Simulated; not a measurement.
Computed results, one entry a study.

### linear Nb chain, moments started antiparallel under tension and compression

The cell holds 2 atoms: 2 Nb. Cell: a = 7.500 Å, b = 7.500 Å, c = 4.581 Å, α = 90.0°, β = 90.0°, γ = 90.0°. Vacuum lies along a and b. The structure's axis is c.

| Quantity | Value |
| --- | --- |
| method | DFT PBE, plane waves, PAW; relaxation of a chain's period (and 1 further level or step) |
| program | unnamed code |
| settings of one run | cutoff 420 eV, 1×1×13 k-mesh, Fermi-Dirac occupations, smearing width 0.05 eV, collinear spin, starting moments 2 -2 μB |
| cost | 10 runs, 11 min in all on 4 threads of Intel Xeon 6975P-C (Granite Rapids), shared host (the runs of this entry) |
| notes | In doubt: warnings of the run leave room for a lower electronic state (in some of the runs), so energies may not be the lowest and differences between runs may mislead. Values taken over the cell’s volume include its vacuum. The program’s warnings: earlier solves read negative, negative dielectric reading and seeded moment not kept. No search over magnetic orders was made; another may lie lower. |
| relaxed cell length | 4.581 Å |
| conductance at period × 0.88 | 6.00 G₀ |
| conductance at period × 1.0 | 6.00 G₀ |
| conductance at period × 1.13 | 1.41 G₀ |
| conductance at period × 1.3 | 0.907 G₀ |
| absolute moment at period × 0.88 | 0 μB |
| absolute moment at period × 1.0 | 0 μB |
| absolute moment at period × 1.3 | 6.08 μB |

In these runs no moment survives at the shortest period, and one is present from a factor of 1.04 on: longer bonds narrow the bands, which favours exchange splitting. The conductance goes from 6.00 G₀ at the shortest period to 0.907 G₀ at the longest, while the magnetic state changes too.

[Hosts, paths, dates, database ids (printed as entryN), source tags and the programs' standing remarks are cut or masked in the printed files.]
